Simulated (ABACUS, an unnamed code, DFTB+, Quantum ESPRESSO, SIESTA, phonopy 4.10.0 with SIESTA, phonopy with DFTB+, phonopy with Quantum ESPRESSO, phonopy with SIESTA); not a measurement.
# K3SeI (Pm-3m): zone-centre modes from displaced atoms, part 2 of 3

Wanted: relaxed cell and Γ modes of K3SeI (Pm-3m), from more than one program.

Quantum ESPRESSO 7.5; DFT PBEsol, scalar-relativistic, plane waves, PseudoDojo norm-conserving pseudopotentials (first level; the others are named where they enter).

So far, highest optical zone-centre mode (no LO-TO term) (cm⁻¹): step 6 (from forces to phonons, Quantum ESPRESSO PBEsol (own cell)) 197.

The structure was built from a prototype and need not be the compound's stable phase.

## 7. The level's own cell, SIESTA PBEsol SZP

A level has its own equilibrium cell, which is sought here; levels that aren't relaxed below take the first one's cell. Strictly confined atomic orbitals (SZP) keep the basis small; forces then carry an error of the basis and a ripple from the real-space grid.

This step: DFT PBEsol, numerical atomic orbitals (SZP), PseudoDojo norm-conserving pseudopotentials converted to PSML (SIESTA 5.4.2).

Input file relax.py:

```python
import os
import numpy as np
from ase.io import read, write
from ase.units import Rydberg
from ase.calculators.siesta import Siesta
from ase.calculators.siesta.parameters import Species
from ase.constraints import FixSymmetry
from ase.optimize import BFGS
from ase.filters import FrechetCellFilter

def calculator(label):
    return Siesta(label='siesta', directory=label, command='mpirun -n 2 siesta < PREFIX.fdf > PREFIX.out', xc='PBEsol', basis_set='SZP',
                  energy_shift=0.02 * Rydberg, mesh_cutoff=800 * Rydberg, spin='non-polarized', pseudo_path=os.path.abspath('pseudo'), symlink_pseudos=True,
                  species=[Species(symbol=e, basis_set='SZP', pseudopotential=e + '.psml') for e in ['I', 'Se', 'K']],
                  fdf_arguments={'kgrid.MonkhorstPack': ['4 0 0 0.0', '0 4 0 0.0', '0 0 4 0.0'], 'SCF.DM.Tolerance': 1e-6, 'MaxSCFIterations': 200, 'SCF.MustConverge': True,
                                 'ElectronicTemperature': '0.01 eV', 'SCF.Mixer.Weight': 0.2, 'SCF.Mixer.History': 8, 'Diag.ParallelOverK': True,
                                 'Grid.CellSampling': ['0.5 0.5 0.0', '0.5 0.0 0.5', '0.0 0.5 0.5']})

atoms = read('POSCAR')
atoms.set_constraint(FixSymmetry(atoms, symprec=1e-3))
atoms.calc = calculator('relax')
opt = BFGS(FrechetCellFilter(atoms), trajectory='relax.traj')
if not opt.run(fmax=0.002, steps=80):
    raise RuntimeError('relaxation not converged')
print('cell', atoms.cell.cellpar().round(4), 'volume per atom', round(atoms.get_volume() / len(atoms), 4))
```

Input file POSCAR:

```
I  Se K 
 1.0000000000000000
     6.1274459000000014    0.0000000000000000    0.0000000000000000
     0.0000000000000000    6.1274459000000014    0.0000000000000000
     0.0000000000000000    0.0000000000000000    6.1274459000000014
 I   Se  K  
   1   1   3
Direct
  0.0000000000000000  0.0000000000000000  0.0000000000000000
  0.5000000000000000  0.5000000000000000  0.5000000000000000
  0.5000000000000000  0.5000000000000000  0.0000000000000000
  0.5000000000000000  0.0000000000000000  0.5000000000000000
  0.0000000000000000  0.5000000000000000  0.5000000000000000
```

On the command line:

```bash
> python relax.py
```

Output:

```text
[clock times left out]
Step          Energy          fmax
BFGS:    0    -6093.165391        0.302034
BFGS:    1    -6093.169209        0.286227
BFGS:    2    -6093.202563        0.004817
BFGS:    3    -6093.202570        0.000374
cell [ 6.0288  6.0288  6.0288 90.     90.     90.    ] volume per atom 43.825
```

The steps of the relaxation:

| step | energy less that of the first step (eV) | volume (Å³) |
| --- | --- | --- |
| 1 | 0.0000 | 230.06 |
| 2 | -0.0038 | 229.46 |
| 3 | -0.0372 | 218.96 |
| 4 | -0.0372 | 219.13 |

| conventional cell, symmetrised | before | after | change |
| --- | --- | --- | --- |
| a (Å) | 6.127 | 6.029 | -1.6 % |
| b (Å) | 6.127 | 6.029 | -1.6 % |
| c (Å) | 6.127 | 6.029 | -1.6 % |
| volume (Å³/atom) | 46.01 | 43.83 | -4.8 % |

Final coordinates:

```xyz
5
Lattice="6.0288 0.0000 0.0000 0.0000 6.0288 0.0000 0.0000 0.0000 6.0288" Properties=species:S:1:pos:R:3 pbc="T T T"
I     0.0000    0.0000    0.0000
Se    3.0144    3.0144    3.0144
K     3.0144    3.0144    0.0000
K     3.0144    0.0000    3.0144
K     0.0000    3.0144    3.0144
```

Worked out from the results:

```
volume per atom : 43.83 Å³
```

Its volume is 4.8 % below that of the first level, more than one functional should allow: the basis or the potentials of one of the two are at fault.

## 8. Displaced cells, SIESTA PBEsol SZP (own cell)

Input file forces.py:

```python
import os
import numpy as np
from ase.io import read, write
from ase.units import Rydberg
from ase.calculators.siesta import Siesta
from ase.calculators.siesta.parameters import Species
from glob import glob

def calculator(label):
    return Siesta(label='siesta', directory=label, command='mpirun -n 2 siesta < PREFIX.fdf > PREFIX.out', xc='PBEsol', basis_set='SZP',
                  energy_shift=0.02 * Rydberg, mesh_cutoff=800 * Rydberg, spin='non-polarized', pseudo_path=os.path.abspath('pseudo'), symlink_pseudos=True,
                  species=[Species(symbol=e, basis_set='SZP', pseudopotential=e + '.psml') for e in ['I', 'Se', 'K']],
                  fdf_arguments={'kgrid.MonkhorstPack': ['4 0 0 0.0', '0 4 0 0.0', '0 0 4 0.0'], 'SCF.DM.Tolerance': 1e-6, 'MaxSCFIterations': 200, 'SCF.MustConverge': True,
                                 'ElectronicTemperature': '0.01 eV', 'SCF.Mixer.Weight': 0.2, 'SCF.Mixer.History': 8, 'Diag.ParallelOverK': True,
                                 'Grid.CellSampling': ['0.5 0.5 0.0', '0.5 0.0 0.5', '0.0 0.5 0.5']})

forces = []
for name in sorted(glob('POSCAR-*')):
    atoms = read(name, format='vasp')
    atoms.calc = calculator(name.replace('POSCAR', 'disp'))
    forces.append(atoms.get_forces())
    print(name, 'energy', round(atoms.get_potential_energy(), 6), 'eV  largest force', round(float(abs(forces[-1]).max()), 5), 'eV/A', flush=True)
np.save('forces.npy', np.array(forces))
```

Input file POSCAR:

```
I  Se K 
 1.0000000000000000
     6.0287974000000020    0.0000000000000000    0.0000000000000000
     0.0000000000000000    6.0287974000000020    0.0000000000000000
     0.0000000000000000    0.0000000000000000    6.0287974000000020
 I   Se  K  
   1   1   3
Direct
  0.0000000000000000  0.0000000000000000  0.0000000000000000
  0.5000000000000000  0.5000000000000000  0.5000000000000000
  0.5000000000000000  0.5000000000000000  0.0000000000000000
  0.5000000000000000  0.0000000000000000  0.5000000000000000
  0.0000000000000000  0.5000000000000000  0.5000000000000000
```

Input file displace.py:

```python
import phonopy
from phonopy.interface.calculator import read_crystal_structure, write_supercells_with_displacements

cell, info = read_crystal_structure('POSCAR', interface_mode='vasp')
ph = phonopy.Phonopy(cell, supercell_matrix=[1, 1, 1], primitive_matrix='P')
ph.generate_displacements(distance=0.03)
write_supercells_with_displacements('vasp', ph.supercell, ph.supercells_with_displacements)
ph.save('phonopy_disp.yaml')
print(len(ph.supercells_with_displacements), 'displaced supercells of', len(ph.supercell), 'atoms')
```

On the command line:

```bash
> python displace.py
> python forces.py
```

Output:

```text
POSCAR-001 energy -6093.202413 eV  largest force 0.01354 eV/A
POSCAR-002 energy -6093.200001 eV  largest force 0.17044 eV/A
POSCAR-003 energy -6093.201153 eV  largest force 0.14414 eV/A
```

Worked out from the results:

| Item | Value |
| --- | --- |
| net force left over, by displaced cell | 0, 1.30e-4, 6.00e-5 eV/Å |

The largest force components lie between 0.014 and 0.17 eV/Å.

## 9. From forces to phonons, SIESTA PBEsol SZP (own cell)

Input file phonons.py:

```python
import numpy as np
import phonopy

ph = phonopy.load('phonopy_disp.yaml', produce_fc=False, is_nac=False)
f = np.load('forces.npy')
ph.forces = f - f.mean(axis=1, keepdims=True)
ph.produce_force_constants()
ph.symmetrize_force_constants()
ph.run_qpoints([[0, 0, 0]])
print('THz', np.round(ph.qpoints.frequencies[0], 3))
ph.set_irreps([0, 0, 0], degeneracy_tolerance=0.05)
ph.show_irreps()
```

On the command line:

```bash
> python phonons.py
```

Output:

```text
THz [-2.794 -2.794 -2.794 -0.    -0.     0.     0.591  0.591  0.591  1.951
  1.951  1.951  7.62   7.62   7.62 ]

-------------------------------
  Irreducible representations
-------------------------------
q-point: [0. 0. 0.]
Point group: m-3m
Point group at q-point: m-3m

Original rotation matrices:

     1         2         3         4         5         6
 --------  --------  --------  --------  --------  --------
  1  0  0  -1  0  0   0 -1  0   0  1  0  -1  0  0   1  0  0
  0  1  0   0 -1  0   1  0  0  -1  0  0   0 -1  0   0  1  0
  0  0  1   0  0 -1   0  0  1   0  0 -1   0  0  1   0  0 -1

     7         8         9        10        11        12
 --------  --------  --------  --------  --------  --------
  0  1  0   0 -1  0   1  0  0  -1  0  0   0 -1  0   0  1  0
 -1  0  0   1  0  0   0 -1  0   0  1  0  -1  0  0   1  0  0
  0  0  1   0  0 -1   0  0 -1   0  0  1   0  0 -1   0  0  1

    13        14        15        16        17        18
 --------  --------  --------  --------  --------  --------
 -1  0  0   1  0  0   0  1  0   0 -1  0   0  0  1   0  0 -1
  0  1  0   0 -1  0   1  0  0  -1  0  0   1  0  0  -1  0  0
  0  0 -1   0  0  1   0  0 -1   0  0  1   0  1  0   0 -1  0

    19        20        21        22        23        24
 --------  --------  --------  --------  --------  --------
  0  0  1   0  0 -1   0  0  1   0  0 -1   0  0  1   0  0 -1
  0 -1  0   0  1  0  -1  0  0   1  0  0   0  1  0   0 -1  0
  1  0  0  -1  0  0   0 -1  0   0  1  0  -1  0  0   1  0  0

    25        26        27        28        29        30
 --------  --------  --------  --------  --------  --------
  0  0 -1   0  0  1   0  0 -1   0  0  1   0  0 -1   0  0  1
  1  0  0  -1  0  0   0 -1  0   0  1  0  -1  0  0   1  0  0
  0 -1  0   0  1  0  -1  0  0   1  0  0   0  1  0   0 -1  0

    31        32        33        34        35        36
 --------  --------  --------  --------  --------  --------
  0  0 -1   0  0  1   0  1  0   0 -1  0   1  0  0  -1  0  0
[...]
37        38        39        40        41        42
 --------  --------  --------  --------  --------  --------
[...]
43        44        45        46        47        48
 --------  --------  --------  --------  --------  --------
[...]
Transformation matrix:

 1.000  0.000  0.000
 0.000  1.000  0.000
 0.000  0.000  1.000

Rotation matrices after transformation matrix:

     E         i        C4        S4       C4^2       sgh
 --------  --------  --------  --------  --------  --------
[...]
C4        S4       C4^2       sgh       C2        sgd
 --------  --------  --------  --------  --------  --------
[...]
C4^2       sgh       C2        sgd       C3        S6
 --------  --------  --------  --------  --------  --------
[...]
C2        sgd       C3        S6        C4        S4
 --------  --------  --------  --------  --------  --------
[...]
C3        S6        C2        sgd       C3        S6
 --------  --------  --------  --------  --------  --------
[...]
C4        S4        C3        S6        C4        S4
 --------  --------  --------  --------  --------  --------
[...]
0  1  0   0 -1  0   0  0  1   0  0 -1   0  0  1   0  0 -1
  1  0  0  -1  0  0   1  0  0  -1  0  0   0 -1  0   0  1  0

    C3        S6        C2        sgd       C3        S6
 --------  --------  --------  --------  --------  --------
  0 -1  0   0  1  0  -1  0  0   1  0  0   0 -1  0   0  1  0
  0  0  1   0  0 -1   0  0  1   0  0 -1   0  0 -1   0  0  1
 -1  0  0   1  0  0   0  1  0   0 -1  0   1  0  0  -1  0  0

    C2        sgd       C3        S6        C4        S4
 --------  --------  --------  --------  --------  --------
 -1  0  0   1  0  0   0  1  0   0 -1  0   1  0  0  -1  0  0
  0  0 -1   0  0  1   0  0 -1   0  0  1   0  0 -1   0  0  1
  0 -1  0   0  1  0  -1  0  0   1  0  0   0  1  0   0 -1  0

Character table:

  1 (  -2.794): T2u
    ( 3,   0.0) ( 3, 180.0) ( 1, 180.0) ( 1,   0.0) ( 1, 180.0) ( 1,   0.0)
    ( 1, 180.0) ( 1,   0.0) ( 1, 180.0) ( 1,   0.0) ( 1,   0.0) ( 1, 180.0)
    ( 1, 180.0) ( 1,   0.0) ( 1,   0.0) ( 1, 180.0) ( 0,   0.0) ( 0,   0.0)
    ( 1,   0.0) ( 1, 180.0) ( 0,   0.0) ( 0,   0.0) ( 1, 180.0) ( 1,   0.0)
    ( 0,   0.0) ( 0,   0.0) ( 1,   0.0) ( 1, 180.0) ( 0,   0.0) ( 0,   0.0)
    ( 1, 180.0) ( 1,   0.0) ( 0,   0.0) ( 0,   0.0) ( 1, 180.0) ( 1,   0.0)
    ( 0,   0.0) ( 0,   0.0) ( 1,   0.0) ( 1, 180.0) ( 0,   0.0) ( 0,   0.0)
    ( 1,   0.0) ( 1, 180.0) ( 0,   0.0) ( 0,   0.0) ( 1, 180.0) ( 1,   0.0)

  4 (  -0.000): T1u
    ( 3,   0.0) ( 3, 180.0) ( 1,   0.0) ( 1, 180.0) ( 1, 180.0) ( 1,   0.0)
    ( 1,   0.0) ( 1, 180.0) ( 1, 180.0) ( 1,   0.0) ( 1, 180.0) ( 1,   0.0)
    ( 1, 180.0) ( 1,   0.0) ( 1, 180.0) ( 1,   0.0) ( 0,   0.0) ( 0,   0.0)
    ( 1, 180.0) ( 1,   0.0) ( 0,   0.0) ( 0,   0.0) ( 1,   0.0) ( 1, 180.0)
    ( 0,   0.0) ( 0,   0.0) ( 1, 180.0) ( 1,   0.0) ( 0,   0.0) ( 0,   0.0)
    ( 1,   0.0) ( 1, 180.0) ( 0,   0.0) ( 0,   0.0) ( 1,   0.0) ( 1, 180.0)
    ( 0,   0.0) ( 0,   0.0) ( 1, 180.0) ( 1,   0.0) ( 0,   0.0) ( 0,   0.0)
    ( 1, 180.0) ( 1,   0.0) ( 0,   0.0) ( 0,   0.0) ( 1,   0.0) ( 1, 180.0)

  7 (   0.591): T1u
[...]
10 (   1.951): T1u
[...]
13 (   7.620): T1u
    ( 3,   0.0) ( 3, 180.0) ( 1,   0.0) ( 1, 180.0) ( 1, 180.0) ( 1,   0.0)
    ( 1,   0.0) ( 1, 180.0) ( 1, 180.0) ( 1,   0.0) ( 1, 180.0) ( 1,   0.0)
    ( 1, 180.0) ( 1,   0.0) ( 1, 180.0) ( 1,   0.0) ( 0,   0.0) ( 0,   0.0)
    ( 1, 180.0) ( 1,   0.0) ( 0,   0.0) ( 0,   0.0) ( 1,   0.0) ( 1, 180.0)
    ( 0,   0.0) ( 0,   0.0) ( 1, 180.0) ( 1,   0.0) ( 0,   0.0) ( 0,   0.0)
    ( 1,   0.0) ( 1, 180.0) ( 0,   0.0) ( 0,   0.0) ( 1,   0.0) ( 1, 180.0)
    ( 0,   0.0) ( 0,   0.0) ( 1, 180.0) ( 1,   0.0) ( 0,   0.0) ( 0,   0.0)
    ( 1, 180.0) ( 1,   0.0) ( 0,   0.0) ( 0,   0.0) ( 1,   0.0) ( 1, 180.0)
```

Worked out from the results:

| Property | Result |
| --- | --- |
| highest optical zone-centre mode (no LO-TO term) | 254.2 cm⁻¹ |
| lowest optical zone-centre mode | -93.21 cm⁻¹ |

No LO-TO term; unit eigenvectors of the mass-weighted matrix. The modes at Γ (shares of kinetic energy by element, %) (negative means imaginary):

| mode | frequency (cm⁻¹) | symmetry | I % | Se % | K % |
| --- | --- | --- | --- | --- | --- |
| 1 | -93.2 | T2u | 0 | 0 | 100 |
| 2 | -93.2 | T2u | 0 | 0 | 100 |
| 3 | -93.2 | T2u | 0 | 0 | 100 |
| 4 | 0.0 | T1u | 39 | 24 | 36 |
| 5 | 0.0 | T1u | 39 | 24 | 36 |
| 6 | 0.0 | T1u | 39 | 24 | 36 |
| 7 | 19.7 | T1u | 47 | 1 | 52 |
| 8 | 19.7 | T1u | 47 | 1 | 52 |
| 9 | 19.7 | T1u | 47 | 1 | 52 |
| 10 | 65.1 | T1u | 13 | 48 | 39 |
| 11 | 65.1 | T1u | 13 | 48 | 39 |
| 12 | 65.1 | T1u | 13 | 48 | 39 |
| 13 | 254.2 | T1u | 0 | 27 | 73 |
| 14 | 254.2 | T1u | 0 | 27 | 73 |
| 15 | 254.2 | T1u | 0 | 27 | 73 |

Displacements in mode 2 (-93.2 cm⁻¹), the largest set to 1:
```
I1   0.00  0.00  0.00
Se2  0.00  0.00  0.00
K3   0.00  0.31  0.00
K4   0.00  0.00  1.00
K5   0.00 -0.31 -1.00
```

Displacements in mode 14 (254.2 cm⁻¹), the largest set to 1:
```
I1   0.00  0.00  0.00
Se2  0.00  0.03 -0.43
K3   0.00  0.00  1.00
K4   0.00 -0.06 -0.07
K5   0.00  0.00 -0.07
```

The highest optical mode goes from 197 cm⁻¹ in the first level to 254 cm⁻¹, in a cell 4.8 % smaller, far more than the cell should explain.

## 10. Side by side: Quantum ESPRESSO PBEsol PseudoDojo 78 (own cell) and SIESTA PBEsol SZP (own cell)

Both runs label their modes, so like is set beside like.

Worked out from the results:

* root-mean-square difference: 53.05 cm⁻¹
* largest difference: 67.68 cm⁻¹

Optical modes, paired by symmetry label. Frequencies side by side, by row:

| q (reciprocal lattice) | mode | Quantum ESPRESSO PBEsol PseudoDojo 78 (own cell) (cm⁻¹) | SIESTA PBEsol SZP (own cell) (cm⁻¹) |
| --- | --- | --- | --- |
| 0 0 0 | 1 | -38.57 | 19.71 |
| 0 0 0 | 2 | -38.57 | 19.71 |
| 0 0 0 | 3 | -38.57 | 19.71 |
| 0 0 0 | 4 | -25.53 | -93.21 |
| 0 0 0 | 5 | -25.53 | -93.21 |
| 0 0 0 | 6 | -25.53 | -93.21 |
| 0 0 0 | 10 | 63.61 | 65.08 |
| 0 0 0 | 11 | 63.61 | 65.08 |
| 0 0 0 | 12 | 63.61 | 65.08 |
| 0 0 0 | 13 | 196.9 | 254.2 |
| 0 0 0 | 14 | 196.9 | 254.2 |
| 0 0 0 | 15 | 196.9 | 254.2 |

The largest difference on the solved modes is 67.7 cm⁻¹, 34 % of the first level's highest frequency, on a mode that goes from 26i to 93i cm⁻¹.

## 11. Forces on displaced atoms, DFTB+ GFN1-xTB

Extended tight binding keeps a minimal basis and fitted matrix elements, to save cost against DFT; its parameters were fitted to molecules.

This step: GFN1-xTB tight binding, periodic (DFTB+ 25.1).

Input file forces.py:

```python
import os
import numpy as np
from ase.io import read, write
from ase.calculators.dftb import Dftb
from glob import glob

def calculator(label):
    return Dftb(label=label, directory=label, kpts={'size': (4, 4, 4), 'gamma': True}, Hamiltonian_='xTB', Hamiltonian_Method='GFN1-xTB',
                Hamiltonian_SCCTolerance=1e-8, Hamiltonian_MaxSCCIterations=200, Hamiltonian_Filling='Fermi { Temperature [K] = 300 }',
                Hamiltonian_Mixer='Broyden { MixingParameter = 0.2 }')

forces = []
for name in sorted(glob('POSCAR-*')):
    atoms = read(name, format='vasp')
    atoms.calc = calculator(name.replace('POSCAR', 'disp'))
    forces.append(atoms.get_forces())
    print(name, 'energy', round(atoms.get_potential_energy(), 6), 'eV  largest force', round(float(abs(forces[-1]).max()), 5), 'eV/A', flush=True)
np.save('forces.npy', np.array(forces))
```

Input file POSCAR:

```
I  Se K 
 1.0000000000000000
     6.1274459000000014    0.0000000000000000    0.0000000000000000
     0.0000000000000000    6.1274459000000014    0.0000000000000000
     0.0000000000000000    0.0000000000000000    6.1274459000000014
 I   Se  K  
   1   1   3
Direct
  0.0000000000000000  0.0000000000000000  0.0000000000000000
  0.5000000000000000  0.5000000000000000  0.5000000000000000
  0.5000000000000000  0.5000000000000000  0.0000000000000000
  0.5000000000000000  0.0000000000000000  0.5000000000000000
  0.0000000000000000  0.5000000000000000  0.5000000000000000
```

displace.py is that of step 8.

On the command line:

```bash
> python displace.py
> OMP_NUM_THREADS=2 python forces.py
```

Output:

```text
POSCAR-001 energy -234.57109 eV  largest force 0.00715 eV/A
POSCAR-002 energy -234.570259 eV  largest force 0.04999 eV/A
POSCAR-003 energy -234.570539 eV  largest force 0.04475 eV/A
```

Numbers from this step:

| Item | Value |
| --- | --- |
| net force left over, by displaced cell | 0, 0, 0 eV/Å |

The largest force components lie between 0.0072 and 0.050 eV/Å.

(Continued in part 3 of 3.)

[Host names and launcher messages were left out of these logs when they were recorded.]

[Logs are printed without paths, hosts, clocks, repeated set-up lines and the standing remarks that a program may print on its own settings, such as how far it seeks lower states.]

[Hosts, paths, dates, database ids (printed as entryN), source tags and the programs' standing remarks are cut or masked in the printed files.]
